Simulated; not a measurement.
## The stack of 2H-TaSeTe under 1T-ZrS2, shifted by two thirds of the diagonal under a gate

Wanted: Fermi level and gate voltage of the stack of 2H-TaSeTe under 1T-ZrS2, shifted by two thirds of the diagonal as it is charged.

Main program and level: unnamed code; plane-wave DFT, PBE-D3(BJ), built-in PAW.

## 1. The structure

The cell holds 6 atoms: 1 Te, 1 Ta, 1 Se, 2 S and 1 Zr. Its edges and angles: a = 3.701 Å, b = 3.701 Å, c = 50.808 Å, α = 90.0°, β = 90.0°, γ = 120.0°. Regions: layer 1: 2H-TaSeTe, 3 atoms (1 Te, 1 Ta and 1 Se); layer 2: 1T-ZrS2, 3 atoms (2 S and 1 Zr). Vacuum lies along c.

## 2. Relaxing the slab

The starting cell is a guess, so the in-plane lattice and the atoms are relaxed first, with the slab cut off from its images along the normal.

File input.yaml:

```yaml
crystal:
  lattice:
    - [3.70113, 0.0, 0.0]
    - [-1.850565, 3.2052726027, 0.0]
    - [0.0, 0.0, 50.8082459839]
  atoms:
    - { symbol: Te, position: [0.3333333333, 0.6666666667, 0.4024937213] }
    - { symbol: Ta, position: [0.0, 0.0, 0.4416921963], spin: 1.0 }
    - { symbol: Se, position: [0.3333333333, 0.6666666667, 0.4754630156] }
    - { symbol: S, position: [0.3333333333, 0.6666666667, 0.5354926415] }
    - { symbol: Zr, position: [0.6666666667, 0.3333333333, 0.5664994601] }
    - { symbol: S, position: [0.0, 0.0, 0.5975062787] }
  periodic: [true, true, false]
magnetization:
  spin_polarized: true
kpoints:
  mp_grid: { grid: [12, 12, 1] }
hamiltonian:
  xc: pbe
  dispersion: d3bj
scf:
  occupations: { method: fermi_dirac, width: 0.05 }
  convergence: { dr2_threshold: 1.0e-09 }
relax:
  f_tol: 0.004
  max_steps: 90
  cell: {}
output:
  write_potential: true
  write_density: true
  volumetric_format: npy
```

Started as:

```console
> dft run input.yaml --threads 4 --pin off --max-ram 12288MiB --backend cpu --events-out ev --progress --plain --runs-dir out
```

Numbers of over 12 decimals in the logs are rounded to 6 here.

Output:

```text
Warning: relax.cell: scf.convergence.dr2_threshold = 1e-9 eV is looser than the 1.51385839623e-10 eV advised for a relaxation that steers and ends on the stress (1e-10 eV for each atom of the cell: 6, times the square of relax.cell.stress_2d_tol = 0.05 N/m over 19.9 Å (the atoms' height at the walk's start and 5 Å past either face), 2.512e-2 GPa, over a crystal's default 0.05). What an SCF threshold leaves in a stress goes as its square root, and in the free energy as the threshold itself, and one threshold admits the most on a small cell: [figures from the program's tests cut] Set scf.convergence.dr2_threshold to 1.51385839623e-10 eV or tighter. [rest of the remark cut]
Engine: dft, aarch64-unknown-linux-gnu
Pseudopotentials: kind: paw
Pseudopotential: Te, paw, valence charge 16, recommended cutoff 420 eV (normal), Te.paw
Pseudopotential: Ta, paw, valence charge 13, recommended cutoff 420 eV (normal), Ta.paw
Pseudopotential: Se, paw, valence charge 16, recommended cutoff 420 eV (normal), Se.paw
Pseudopotential: S, paw, valence charge 6, recommended cutoff 420 eV (normal), S.paw
Pseudopotential: Zr, paw, valence charge 12, recommended cutoff 420 eV (normal), Zr.paw
Functional definition: PBE
  parameter kappa = 0.804
  parameter beta = 0.066725
  exchange = pbe_x(kappa = kappa, mu = beta*pi^2/3)
  correlation = pbe_c(beta = beta)
Crystal: 6 atoms, lattice volume = 602.745 Å³
Basis set: ecut = 420 eV, 11809 PW (Γ), exchange–correlation on 50×50×720 points (8 copies of the dense FFT grid, shifted against one another)
Bands: 42, of which v1, the nominal top of the filled ones, is band 35 counted from 1 (34 counted from 0)
Symmetry: 6 space group operations
Space group: P3m1 (ITA 156), of the structure as read, at distance tolerance 8.4e-5 Å
Magnetic group: BNS 156.49 (UNI 1279), of the structure as read, at distance tolerance 8.4e-5 Å
k-points: 19 of 144 (time reversal used)
Non-local potential: Te, projectors of the file, l = 0: 2, l = 1: 2, l = 2: 2, l = 3: 2
Non-local potential: Ta, projectors of the file, l = 0: 3, l = 1: 2, l = 2: 2, l = 3: 1
Non-local potential: Se, projectors of the file, l = 0: 2, l = 1: 2, l = 2: 3, l = 3: 1
Non-local potential: S, projectors of the file, l = 0: 2, l = 1: 2, l = 2: 2
Non-local potential: Zr, projectors of the file, l = 0: 3, l = 1: 2, l = 2: 2, l = 3: 2
PAW form: soft (Blöchl's): semilocal exchange-correlation on the pseudo side does not see the compensation charge
PAW one-centre angular grid: Te, 590 points (default); XC on 64 Gauss nodes
PAW one-centre angular grid: Ta, 590 points (default); XC on 64 Gauss nodes
PAW one-centre angular grid: Se, 590 points (default); XC on 64 Gauss nodes
PAW one-centre angular grid: S, 110 points (default); XC on 64 Gauss nodes
PAW one-centre angular grid: Zr, 590 points (default); XC on 64 Gauss nodes
Initial density: superposition of atomic densities (neutral atoms: chi_scale 0, normalization atom)
Starting moments: Σ|m| = 1 μB on 1 of 6 sites
Initial wavefunctions: pseudopotential atomic-orbital guess
Functional: x = pbe(κ = 0.804, μ = 0.219515), c = pbe(β = 0.066725)
SCF iter   1: F=—  HF=-28378.033793 eV  |F-HF|=—  |Δ(HF+E_count)|=         —  Δρ=1.08e-2 (↑1.08e-2 ↓1.01e-2)  dr2=5.60e0  dr2_m=2.30e-2  M=0.706 μB ∫|m|=0.833 μB  β_m=0.30  ethr=3.10e-3  ⟨swp⟩=13.1  Hψ=9507  notcnv=0  defer=3
Mixer restart at iter 1: flushing history
preconditioner: auto → LDOS  [metal: Δε(μ)=0.036 eV  Ē_g=7.592 eV  σ=0.050 eV  W_gap=0.18  n_scr=30 (ndim 8)  ℏωp=8.7 eV  f_vac=0.725  D(μ)=2.47/eV (n_scr^D=12)]
spin=Collinear: LDOS preconditioning applied to the charge; magnetization (m = ρ↑ − ρ↓) channel mixes plain (no charge-response kernel on spin).
SCF iter   2: F=—  HF=-28377.155156 eV  |F-HF|=—  |Δ(HF+E_count)|=   8.79e-1  Δρ=6.71e-3 (↑6.71e-3 ↓6.21e-3)  dr2=1.74e0  dr2_m=1.17e-2  M=0.705 μB ∫|m|=0.824 μB  β_m=0.46  ethr=3.10e-3  ⟨swp⟩=3.0  Hψ=2736  notcnv=0  defer=47
SCF iter   3: F=—  HF=-28376.874157 eV  |F-HF|=—  |Δ(HF+E_count)|=   2.81e-1  Δρ=2.38e-3 (↑2.38e-3 ↓2.33e-3)  dr2=9.19e-2  dr2_m=2.14e-3  M=0.673 μB ∫|m|=0.767 μB  β_m=0.60  ethr=2.53e-3  ⟨swp⟩=3.2  Hψ=3165  notcnv=0  defer=47
SCF iter   4: F=—  HF=-28376.902286 eV  |F-HF|=—  |Δ(HF+E_count)|=         —  Δρ=1.11e-3 (↑1.11e-3 ↓9.55e-4)  dr2=4.35e-2  dr2_m=2.13e-3  M=0.587 μB ∫|m|=0.647 μB  β_m=0.60  ethr=1.33e-4  ⟨swp⟩=3.1  Hψ=3422  notcnv=0  defer=46
SCF iter   5: F=—  HF=-28376.900305 eV  |F-HF|=—  |Δ(HF+E_count)|=   1.98e-3  Δρ=5.16e-4 (↑4.55e-4 ↓5.16e-4)  dr2=1.46e-2  dr2_m=5.83e-4  M=0.567 μB ∫|m|=0.614 μB  β_m=0.52  ethr=6.30e-5  ⟨swp⟩=2.6  Hψ=2604  notcnv=0  defer=46
SCF iter   6: F=—  HF=-28376.898943 eV  |F-HF|=—  |Δ(HF+E_count)|=   1.36e-3  Δρ=3.20e-4 (↑2.86e-4 ↓3.20e-4)  dr2=7.64e-4  dr2_m=4.33e-4  M=0.554 μB ∫|m|=0.598 μB  β_m=0.60  ethr=2.11e-5  ⟨swp⟩=2.7  Hψ=2264  notcnv=0  defer=46
SCF iter   7: F=—  HF=-28376.899350 eV  |F-HF|=—  |Δ(HF+E_count)|=   4.07e-4  Δρ=2.32e-4 (↑2.19e-4 ↓2.32e-4)  dr2=1.37e-3  dr2_m=2.42e-4  M=0.536 μB ∫|m|=0.573 μB  β_m=0.60  ethr=1.11e-6  ⟨swp⟩=3.2  Hψ=3211  notcnv=0  defer=46
SCF iter   8: F=—  HF=-28376.899566 eV  |F-HF|=—  |Δ(HF+E_count)|=   2.16e-4  Δρ=1.42e-4 (↑1.35e-4 ↓1.42e-4)  dr2=1.56e-4  dr2_m=1.03e-4  M=0.514 μB ∫|m|=0.545 μB  β_m=0.72  ethr=1.11e-6  ⟨swp⟩=2.6  Hψ=2400  notcnv=0  defer=46
SCF iter   9: F=—  HF=-28376.899794 eV  |F-HF|=—  |Δ(HF+E_count)|=   2.29e-4  Δρ=8.13e-5 (↑7.10e-5 ↓8.13e-5)  dr2=6.14e-5  dr2_m=2.88e-5  M=0.483 μB ∫|m|=0.509 μB  β_m=0.72  ethr=2.26e-7  ⟨swp⟩=3.1  Hψ=3540  notcnv=0  defer=46
SCF iter  10: F=—  HF=-28376.899913 eV  |F-HF|=—  |Δ(HF+E_count)|=   1.19e-4  Δρ=3.95e-5 (↑3.95e-5 ↓3.86e-5)  dr2=7.08e-6  dr2_m=7.73e-6  M=0.453 μB ∫|m|=0.476 μB  β_m=0.84  ethr=8.90e-8  ⟨swp⟩=3.6  Hψ=3579  notcnv=0  defer=46
SCF iter  11: F=—  HF=-28376.899963 eV  |F-HF|=—  |Δ(HF+E_count)|=   5.02e-5  Δρ=1.80e-5 (↑1.76e-5 ↓1.80e-5)  dr2=4.40e-6  dr2_m=1.54e-6  M=0.429 μB ∫|m|=0.451 μB  β_m=0.87  ethr=1.03e-8  ⟨swp⟩=4.5  Hψ=4130  notcnv=0  defer=46
SCF iter  12: F=—  HF=-28376.899975 eV  |F-HF|=—  |Δ(HF+E_count)|=   1.19e-5  Δρ=6.99e-6 (↑6.87e-6 ↓6.99e-6)  dr2=8.70e-7  dr2_m=1.96e-7  M=0.415 μB ∫|m|=0.435 μB  β_m=0.79  ethr=6.37e-9  ⟨swp⟩=3.9  Hψ=3743  notcnv=0  defer=46
SCF iter  13: F=—  HF=-28376.899976 eV  |F-HF|=—  |Δ(HF+E_count)|=   1.22e-6  Δρ=2.42e-6 (↑2.37e-6 ↓2.42e-6)  dr2=4.74e-8  dr2_m=2.56e-8  M=0.409 μB ∫|m|=0.429 μB  β_m=0.80  ethr=1.26e-9  ⟨swp⟩=3.9  Hψ=3769  notcnv=0  defer=46
[...]
relax step   5: F+E_penalty+E_count = -28377.56477859 eV  Δ(F+E_penalty+E_count) = -1.708e-3 eV  max|allowed force component| = 1.030e-2 eV/Å  Δτ_max = 0.0420 Å  P = +0.019 N/m  Ω = 566.123 Å³  energy of the carried Pulay correction = +1.141e-3 eV  fix = [c, alpha, beta]  reactions: c +0.000 N/m  (14 SCF iters, accepted)
[...]
relax step   6: F+E_penalty+E_count = -28377.56479556 eV  Δ(F+E_penalty+E_count) = -1.697e-5 eV  max|allowed force component| = 2.204e-3 eV/Å  Δτ_max = 0.0046 Å  P = -0.009 N/m  Ω = 566.340 Å³  energy of the carried Pulay correction = +1.134e-3 eV  fix = [c, alpha, beta]  reactions: c -0.000 N/m  (9 SCF iters, accepted)
Basis set: ecut = 420 eV, 10903 PW (Γ), exchange–correlation on 48×48×720 points (8 copies of the dense FFT grid, shifted against one another)
Initial wavefunctions: pseudopotential atomic-orbital guess (no wavefunctions were taken with the density)
iter 1 solved again at ethr=7.09e-8 eV; its pass at ethr=3.10e-3 eV (dr2=4.89e-5 eV) is discarded
SCF iter   1: F=—  HF=-28377.563667 eV  |F-HF|=—  |Δ(HF+E_count)|=         —  Δρ=1.46e-5 (↑1.46e-5 ↓1.46e-5)  dr2=5.80e-7  dr2_m=9.43e-11  M=-0.000 μB ∫|m|=0.000 μB  β_m=0.65  ethr=7.09e-8  ⟨swp⟩=6.7  Hψ=17260  notcnv=0
preconditioner: auto → LDOS  [metal: Δε(μ)=0.045 eV  Ē_g=7.571 eV  σ=0.050 eV  W_gap=0.21  n_scr=26 (ndim 8)  ℏωp=9.0 eV  f_vac=0.731  D(μ)=3.15/eV (n_scr^D=16)]
spin=Collinear: LDOS preconditioning applied to the charge; magnetization (m = ρ↑ − ρ↓) channel mixes plain (no charge-response kernel on spin).
SCF iter   2: F=—  HF=-28377.563721 eV  |F-HF|=—  |Δ(HF+E_count)|=   5.44e-5  Δρ=5.08e-6 (↑5.08e-6 ↓5.08e-6)  dr2=8.88e-8  dr2_m=6.64e-11  M=-0.000 μB ∫|m|=0.000 μB  β_m=0.54  ethr=8.40e-10  ⟨swp⟩=3.2  Hψ=3556  notcnv=0
SCF iter   3: F=—  HF=-28377.563721 eV  |F-HF|=—  |Δ(HF+E_count)|=   1.63e-7  Δρ=1.65e-6 (↑1.65e-6 ↓1.65e-6)  dr2=1.29e-8  dr2_m=5.34e-11  M=-0.000 μB ∫|m|=0.000 μB  β_m=0.60  ethr=1.29e-10  ⟨swp⟩=3.1  Hψ=3491  notcnv=0
SCF iter   4: F=—  HF=-28377.563721 eV  |F-HF|=—  |Δ(HF+E_count)|=   2.85e-8  Δρ=4.60e-7 (↑4.60e-7 ↓4.59e-7)  dr2=1.97e-8  dr2_m=4.42e-11  M=-0.000 μB ∫|m|=0.000 μB  β_m=0.47  ethr=1.87e-11  ⟨swp⟩=3.0  Hψ=3357  notcnv=0
SCF iter   5: F=—  HF=-28377.563721 eV  |F-HF|=—  |Δ(HF+E_count)|=  9.97e-10  Δρ=2.26e-7 (↑2.26e-7 ↓2.24e-7)  dr2=5.76e-10  dr2_m=4.13e-11  M=-0.000 μB ∫|m|=0.000 μB  β_m=0.61  ethr=1.87e-11  ⟨swp⟩=3.0  Hψ=2439  notcnv=0
SCF iter   6: F=-28377.563721 eV  HF=-28377.563721 eV  |F-HF|=8.44e-10  |Δ(HF+E_count)|=   1.95e-9  Δρ=7.80e-8 (↑7.80e-8 ↓7.00e-8)  dr2=1.54e-10  dr2_m=1.45e-11  M=-0.000 μB ∫|m|=0.000 μB  ethr=1.00e-12  ⟨swp⟩=11.9  Hψ=12819  notcnv=0
the starting moments were not kept: the SCF closed with an absolute magnetisation of 1.0e-4 μB, where they sum to 1 μB in size (1 site). That is at most 0.1 of that sum.
SCF 7 converged in 6 iterations: F = -28377.563721 eV  dr2 = 1.54e-10
relax step   7: F+E_penalty+E_count = -28377.56372109 eV  Δ(F+E_penalty+E_count) = +1.074e-3 eV  max|allowed force component| = 2.144e-3 eV/Å  Δτ_max = 0.0000 Å  P = -0.014 N/m  Ω = 566.340 Å³  fix = [c, alpha, beta]  reactions: c -0.000 N/m  stress off target by 1.39e-2 N/m on what of the cell is left free  SCF on the basis re-selected at this cell (its energy is not comparable with the rows above)  (6 SCF iters)
basis re-selected at this cell: Δ(F+E_penalty+E_count) = +1.074e-3 eV, ΔP = -0.005 N/m vs the last step (what re-selecting the basis moved, of the pressure what is left beyond the Pulay correction that the steps carried, after the strain that the cell walked since its last selection, with what the two solves' SCF thresholds leave and, on support functions, any second-order correction that the steps lacked; it is no measure of the basis error at this ecutwfc). The dense FFT grid was sized anew with the basis: this SCF ran on 24×24×360 points, the steps before it on 25×25×360, so part of this shift can come from that change (see relax.cell in the input reference). [rest of the remark cut]
WARN: The output density's exchange-correlation potential varies sharply where the density is thin. Do not read a vacuum level from v_tot or v_xc, or from such a field of the output density. On a cell that repeats whose density bears no net charge and no dipole along the vacuum's axis use v_es (v_loc + v_h of the components); under efield.dipole_correction with no amplitude use v_es + v_field, which holds any externa [...]
SCF converged after 6 iterations
Magnetization: -0.0001 μB (34.5000 up, 34.5000 down)
Absolute magnetization: 0.0001 μB (∫|ρ↑−ρ↓|, with the PAW one-centre terms)
Spin contamination: 0.0000 ħ² per cell (⟨S²⟩ above its minimum at these occupations)
Per-site moments (μB) at R_I (Å): [(-2.2819432972184485e-6, 1.160376), (-4.642969447793343e-5, 1.072384), (-4.09607079423921e-6, 1.072384), (-1.1526629743464159e-7, 1.051713), (1.0253784095179567e-7, 1.051115), (4.167899738606946e-8, 1.051115)]
Free energy (F): -28377.563721 eV
Harris-Foulkes:  -28377.563721 eV  (|F-HF|=8.44e-10)
Internal energy: -28377.537758 eV  (E = F + TS)
E sigma→0 (E₀):  -28377.550740 eV
Entropy (-TS):   -0.025963 eV (-4.327 meV/atom)
Fermi energy:    -5.206070 eV
--- Per-component energies (eV) ---
  E_band       = -1976.143904
  E_kinetic    = 1213.541807
  E_local      = -346148.621109  (includes V_loc(G=0)·N_el)
  E_nonlocal   = -756.896546
  E_hartree    = 172426.895821
  E_xc         = -804.528285
  E_vxc        = -774.256915  (∫ρ·V_xc dr)
  E_paw        = -19124.374811  (= ΣΔE_a)
  E_vpaw       = -363.700639  (= ΣTr[D̂ρ^β])
  E_aug_tail   = -0.000597  (compensation charges beyond the density's cutoff)
  E_ewald      = 164818.474104
  E_disp       = -2.028141  (pairwise vdW)
  E_smearing   = -0.025963  (= −TS)
  E_closure    = -0.000000  (closes the sum)
  Σ components = -28377.563721   (vs F -28377.563721, Δ=0.00e0)
--- Forces (eV/Å), atoms counted from 1 ---
  atom   1  Te     0.00000000    -0.00000000     0.00121491
  atom   2  Ta     0.00000000    -0.00000000    -0.00214469
  atom   3  Se     0.00000000    -0.00000000     0.00124704
  atom   4  S      0.00000000     0.00000000     0.00106128
  atom   5  Zr     0.00000000     0.00000000    -0.00209440
  atom   6  S      0.00000000    -0.00000000     0.00071323
  max |Σ_I F_I| component: 2.63e-6 eV/Å
--- 2D stress c σ (N/m, compression-positive) ---
       -0.013917       0.000000      -0.000000
        0.000000      -0.013917      -0.000000
       -0.000000      -0.000000      -0.000000
  P = ½ c Tr σ = -0.0139 N/m
--- Band table (eV; the first three rows and the last of 38) ---
  k-point 0 ↑: bands = [... 31 lower, -6.0421, -5.7046, -5.7046, -4.4941, -4.3490, -4.3490, -3.4627, -2.2244, ... 3 higher]
  k-point 1 ↑: bands = [... 31 lower, -6.2560, -5.8830, -5.8133, -4.5665, -4.2816, -4.0893, -3.3968, -2.3608, ... 3 higher]
  k-point 2 ↑: bands = [... 31 lower, -6.6332, -6.1727, -6.0086, -4.8484, -4.3954, -3.5893, -3.1998, -2.7578, ... 3 higher]
  k-point 18 ↓: bands = [... 31 lower, -7.9118, -7.7756, -6.6798, -4.7281, -3.4824, -3.4657, -2.9030, -2.8987, ... 3 higher]
  the weakly bound empty levels are not read free of the cell's end (no_gap_told)
--- Relaxed structure (6 steps of the walk, 6 accepted, 1 SCFs on fresh bases) ---
  F+E_penalty+E_count = -28377.56372109 eV   max|allowed force component| = 2.144e-3 eV/Å   (the final SCF, on the basis selected at the relaxed cell)
  cell:  # Å, volume = 566.3398 Å³
    - [3.587618, 0.0, 0]
    - [-1.793809, 3.106968, 0]
    - [0, 0, 50.8082459839]
  atoms:
    - { symbol: Te, position: [0.333333, 0.666667, 0.403858] }
    - { symbol: Ta, position: [-1.2335811382928863e-17, -3.0839528462168923e-17, 0.441320] }
    - { symbol: Se, position: [0.333333, 0.666667, 0.472241] }
    - { symbol: S, position: [0.333333, 0.666667, 0.537999] }
    - { symbol: Zr, position: [0.666667, 0.333333, 0.567259] }
    - { symbol: S, position: [-1.2335811382928866e-17, -3.083952846216893e-17, 0.596470] }
```

Run time: 5.2 min. Hardware: 4 threads of Arm Neoverse V1, shared host; peak memory 1.5 GiB.

Step by step:

| step | energy less that of the first step (eV) | largest force component (eV/Å) | volume (Å³) |
| --- | --- | --- | --- |
| 1 | 0.0000 | 2.1258 | 602.74 |
| 2 | -0.5849 | 0.6059 | 588.59 |
| 3 | -0.6608 | 0.1130 | 571.56 |
| 4 | -0.6631 | 0.0302 | 564.82 |
| 5 | -0.6648 | 0.0103 | 566.12 |
| 6 | -0.6648 | 0.0022 | 566.34 |
| 7* | -0.6637 | 0.0021 | 566.34 |

Relaxation steps marked * repeat the geometry before them on a plane-wave basis chosen anew for their cell, so energy and pressure can jump there.

The run keeps the 6 symmetry operations that it works with, so distortions that break them were not tested.

| cell as run | before | after | change |
| --- | --- | --- | --- |
| a (Å) | 3.701 | 3.588 | -3.1 % |
| b (Å) | 3.701 | 3.588 | -3.1 % |

The atoms that moved most (Å, along periodic axes as changes of fractional coordinates times the final cell, across vacuum about the mean position):

| atom | dx | dy | dz | length |
| --- | --- | --- | --- | --- |
| Se3 | 0.000 | 0.000 | -0.164 | 0.164 |
| S4 | 0.000 | 0.000 | 0.127 | 0.127 |
| Te1 | 0.000 | 0.000 | 0.069 | 0.069 |
| S6 | 0.000 | 0.000 | -0.053 | 0.053 |
| Zr5 | 0.000 | 0.000 | 0.039 | 0.039 |
| Ta2 | 0.000 | 0.000 | -0.019 | 0.019 |

Final coordinates:

```xyz
6
Lattice="3.5876 0.0000 0.0000 -1.7938 3.1070 0.0000 0.0000 0.0000 50.8082" Properties=species:S:1:pos:R:3
Te    0.0000    2.0713   20.5193
Ta    0.0000    0.0000   22.4227
Se    0.0000    2.0713   23.9937
S     0.0000    2.0713   27.3348
Zr    1.7938    1.0357   28.8214
S     0.0000    0.0000   30.3056
```

This step gave:

* energy at zero smearing: -28377.5507 eV

The lattice constant a goes from 3.701 to 3.588 Å.

(Part 1 of 3 ends here.)

[Logs are printed without paths, hosts, clocks, repeated set-up lines and the standing remarks that a program may print on its own settings, such as how far it seeks lower states.]

[Hosts, paths, dates, database ids (printed as entryN), source tags and the programs' standing remarks are cut or masked in the printed files.]

[Maps of the electrostatic potential energy from the program leave out the sawtooth potential of an applied field or a dipole correction, so their vacuum need not be flat; planar profiles and work functions include it.]
